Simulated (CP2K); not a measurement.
# Core excitations of acrylonitrile, part 3 of 3

Aim: the absorption lines of gas-phase acrylonitrile (C K and N K edges), atom by atom, and how they depend on functional, basis and the core-level correction.

CP2K 2026.2; core excitations of acrylonitrile by linear-response TDDFT with core-valence separation.

So far. Step 7 (Another functional, N K edge): Against PBEh(45%) in aug-cc-pVDZ, the leading line moves by +4.90 eV, to 399.90 eV; the strength of N4's goes from 0.0464 to 0.0561. The next line of N4 over the strength cut lies 0.47 eV higher, against 0.71. Step 8 (Another basis, C K edge): Against PBEh(45%) in aug-cc-pVDZ, the leading lines move by -0.29 eV (C1, to 280.17), -0.29 eV (C2, to 281.04) and -0.29 eV (C3, to 281.57); the strength of C1's goes from 0.0547 to 0.0574.

## 9. Another basis, N K edge

Level of this step: core excitations by linear-response TDDFT with core-valence separation, all-electron GAPW, PBEh(45%) (CP2K).

Changed: basis from aug-cc-pVDZ to 6-31G*.

run.inp

```
&GLOBAL
  PROJECT mol
  RUN_TYPE ENERGY
  PRINT_LEVEL LOW
  PREFERRED_DIAG_LIBRARY SCALAPACK
&END GLOBAL
&FORCE_EVAL
  &DFT
    BASIS_SET_FILE_NAME EMSL_BASIS_SETS
    POTENTIAL_FILE_NAME POTENTIAL
    AUTO_BASIS RI_XAS MEDIUM
    CHARGE 0
    &MGRID
      CUTOFF 300
      REL_CUTOFF 50
      NGRIDS 5
    &END MGRID
    &QS
      METHOD GAPW
    &END QS
    &POISSON
      PERIODIC NONE
      PSOLVER WAVELET
    &END POISSON
    &SCF
      SCF_GUESS ATOMIC
      EPS_SCF 1.0E-07
      MAX_SCF 60
    &END SCF
    &XC
      &XC_FUNCTIONAL
        &HYB_GGA_XC_PBEH
          _BETA 0.45
        &END HYB_GGA_XC_PBEH
      &END XC_FUNCTIONAL
      &HF
        FRACTION 0.45
        &MEMORY
          MAX_MEMORY 3000
        &END MEMORY
      &END HF
    &END XC
    &XAS_TDP
      &DONOR_STATES
        DEFINE_EXCITED BY_INDEX
        ATOM_LIST 4
        STATE_TYPES 1s
        N_SEARCH 4
        LOCALIZE
      &END DONOR_STATES
      TAMM_DANCOFF T
      N_EXCITED 30
      GRID N 150 200
      &KERNEL
        RI_REGION 3
        &XC_FUNCTIONAL
          &HYB_GGA_XC_PBEH
            _BETA 0.45
          &END HYB_GGA_XC_PBEH
        &END XC_FUNCTIONAL
        &EXACT_EXCHANGE
          FRACTION 0.45
        &END EXACT_EXCHANGE
      &END KERNEL
    &END XAS_TDP
    &LOCALIZE
    &END LOCALIZE
  &END DFT
  &SUBSYS
    &CELL
      ABC 13 13 13
      PERIODIC NONE
    &END CELL
    &TOPOLOGY
      &CENTER_COORDINATES
      &END CENTER_COORDINATES
    &END TOPOLOGY
    &COORD
      C    -1.032363    0.256533   -0.015272
      C     0.099160   -0.466320   -0.037586
      C     1.401162    0.108661    0.058734
      N     2.480120    0.548195    0.137375
      H    -1.016850    1.341457    0.078024
      H    -2.001287   -0.234433   -0.090466
      H     0.070058   -1.554092   -0.130809
    &END COORD
    &KIND C
      BASIS_SET 6-31G*
      POTENTIAL ALL
    &END KIND
    &KIND N
      BASIS_SET 6-31G*
      POTENTIAL ALL
    &END KIND
    &KIND H
      BASIS_SET 6-31G*
      POTENTIAL ALL
    &END KIND
  &END SUBSYS
&END FORCE_EVAL
```

Command:

```
OMP_NUM_THREADS=2 cp2k.psmp -i run.inp -o run.out
```

Numbers of over 12 decimals in the logs are rounded to 6 here.

The program printed:

```text
 [... SCF ...]
 Total energy:                                              -170.626022
 [...]
  # Start of calculations for donor state of type 1s for atom   4 of kind N
    The following localized MO(s) have been associated with the donor state(s)
    based on the overlap with the components of a minimal STO basis:
                                             Spin   MO index     overlap(sum)
                                                1          1          0.99595
    The next best overlap for spin 1 is 0.00000 for MO with index    1
    Mulliken population analysis retricted to the associated MO(s) yields:
                                                  Spin  MO index     charge
                                                     1         1      0.996
    Calculations done:
    First singlet XAS excitation energy (eV):                395.085426
  !===========================================================================!
  !     End of TDDFPT driven X-rays absorption spectroscopy calculations      !
  !===========================================================================!
 ENERGY| Total FORCE_EVAL ( QS ) energy [hartree]           -170.626022
```

It took 32 s on 2 threads of Arm Neoverse V1, shared host; peak memory 1.1 GiB; 48 s of CPU time.

Against PBEh(45%) in aug-cc-pVDZ, the leading line moves by +0.08 eV, to 395.08 eV.

```
            atom  energy (eV)  states  strength, one atom
N4 (bonded to C)       395.08       1              0.0460
                       395.77       1              0.0544
                       400.74       1              0.0102
                       402.01       1              0.0116
```

## 10. Full TDDFT, C K edge

Changed: the Tamm–Dancoff approximation dropped. The orbitals of the earlier run with this functional and basis are copied in, so most of the SCF is skipped.

run.inp

```
&GLOBAL
  PROJECT mol
  RUN_TYPE ENERGY
  PRINT_LEVEL LOW
  PREFERRED_DIAG_LIBRARY SCALAPACK
&END GLOBAL
&FORCE_EVAL
  &DFT
    BASIS_SET_FILE_NAME EMSL_BASIS_SETS
    POTENTIAL_FILE_NAME POTENTIAL
    AUTO_BASIS RI_XAS MEDIUM
    CHARGE 0
    &MGRID
      CUTOFF 300
      REL_CUTOFF 50
      NGRIDS 5
    &END MGRID
    &QS
      METHOD GAPW
    &END QS
    &POISSON
      PERIODIC NONE
      PSOLVER WAVELET
    &END POISSON
    &SCF
      SCF_GUESS RESTART
      EPS_SCF 1.0E-07
      MAX_SCF 60
    &END SCF
    &XC
      &XC_FUNCTIONAL
        &HYB_GGA_XC_PBEH
          _BETA 0.45
        &END HYB_GGA_XC_PBEH
      &END XC_FUNCTIONAL
      &HF
        FRACTION 0.45
        &MEMORY
          MAX_MEMORY 3000
        &END MEMORY
      &END HF
    &END XC
    &XAS_TDP
      &DONOR_STATES
        DEFINE_EXCITED BY_INDEX
        ATOM_LIST 1 2 3
        STATE_TYPES 1s 1s 1s
        N_SEARCH 4
        LOCALIZE
      &END DONOR_STATES
      TAMM_DANCOFF F
      N_EXCITED 30
      GRID C 150 200
      &KERNEL
        RI_REGION 3
        &XC_FUNCTIONAL
          &HYB_GGA_XC_PBEH
            _BETA 0.45
          &END HYB_GGA_XC_PBEH
        &END XC_FUNCTIONAL
        &EXACT_EXCHANGE
          FRACTION 0.45
        &END EXACT_EXCHANGE
      &END KERNEL
    &END XAS_TDP
    &LOCALIZE
    &END LOCALIZE
  &END DFT
  &SUBSYS
    &CELL
      ABC 13 13 13
      PERIODIC NONE
    &END CELL
    &TOPOLOGY
      &CENTER_COORDINATES
      &END CENTER_COORDINATES
    &END TOPOLOGY
    &COORD
      C    -1.032363    0.256533   -0.015272
      C     0.099160   -0.466320   -0.037586
      C     1.401162    0.108661    0.058734
      N     2.480120    0.548195    0.137375
      H    -1.016850    1.341457    0.078024
      H    -2.001287   -0.234433   -0.090466
      H     0.070058   -1.554092   -0.130809
    &END COORD
    &KIND C
      BASIS_SET aug-cc-pVDZ
      POTENTIAL ALL
    &END KIND
    &KIND N
      BASIS_SET aug-cc-pVDZ
      POTENTIAL ALL
    &END KIND
    &KIND H
      BASIS_SET aug-cc-pVDZ
      POTENTIAL ALL
    &END KIND
  &END SUBSYS
&END FORCE_EVAL
```

The program printed:

```text
 [... SCF ...]
 Total energy:                                              -170.650760
 [...]
  # Start of calculations for donor state of type 1s for atom   2 of kind C
    The following localized MO(s) have been associated with the donor state(s)
    based on the overlap with the components of a minimal STO basis:
                                             Spin   MO index     overlap(sum)
                                                1          2          0.98953
[...]
Mulliken population analysis retricted to the associated MO(s) yields:
                                                  Spin  MO index     charge
                                                     1         4      0.988
    Calculations done:
    First singlet XAS excitation energy (eV):                280.460895
  !===========================================================================!
  !     End of TDDFPT driven X-rays absorption spectroscopy calculations      !
  !===========================================================================!
 ENERGY| Total FORCE_EVAL ( QS ) energy [hartree]           -170.650760
```

Elapsed: 19 s, on 2 threads; peak memory 1.3 GiB.

Against PBEh(45%) in aug-cc-pVDZ, the leading lines stay where they were.

## 11. The C K edge level by level

| level | exact exchange (%) | C1 (eV) | C2 (eV) | C3 (eV) |
| --- | --- | --- | --- | --- |
| PBEh(45%) | 45 | 280.46 | 281.33 | 281.86 |
| PBEh(45%) + GW2X | 45 | 286.56 | 287.40 | 288.52 |

Leading lines.

## 12. The N K edge level by level

```
           level  exact exchange (%)  N4 (eV)
       PBEh(45%)                  45   395.00
       PBEh(60%)                  60   399.90
PBEh(45%) + GW2X                  45   400.31
```

Leading lines.

## 13. Outcome

```yaml
c_1s_ionisation_energy_pbeh_45_gw2x: C1 293.40, C2 293.74 and C3 294.06 eV
n_1s_ionisation_energy_pbeh_45_gw2x: N4 406.19 eV
c_k_edge_leading_lines_pbeh_45_gw2x: C1 286.56 eV, C2 287.40 eV and C3 288.52 eV
n_k_edge_leading_lines_pbeh_45_gw2x: N4 400.31 eV
```

What this shows: At PBEh(45%) + GW2X the leading lines run from C1 (bonded to C and 2 H) to C3 (bonded to C and N) over 1.96 eV. At the N K edge the leading line of N4 moves from 395.0 eV (PBEh(45%)) to 399.9 eV (PBEh(60%)); with GW2X it lies at 400.3 eV (PBEh(45%)). Not shown: BHandHLYP at the C K edge, which gave a spurious low root or one that runs against the share of exact exchange. Lines are vertical, at one geometry, with no vibrational structure. GW2X ionisation energies and lines can be off by 1 to 2 eV either way, and a good line position may hide errors that cancel. These values hold no scalar relativity, about 0.1 eV for C 1s. Rydberg lines, and the discretised continuum above threshold, depend on the basis and the box.

[Banner, clock and machine lines of the logs are left out without a mark of their own.]

[Logs are printed without paths, hosts, clocks, repeated set-up lines and the standing remarks that a program may print on its own settings, such as how far it seeks lower states.]

[Hosts, paths, dates, database ids (printed as entryN), source tags and the programs' standing remarks are cut or masked in the printed files.]
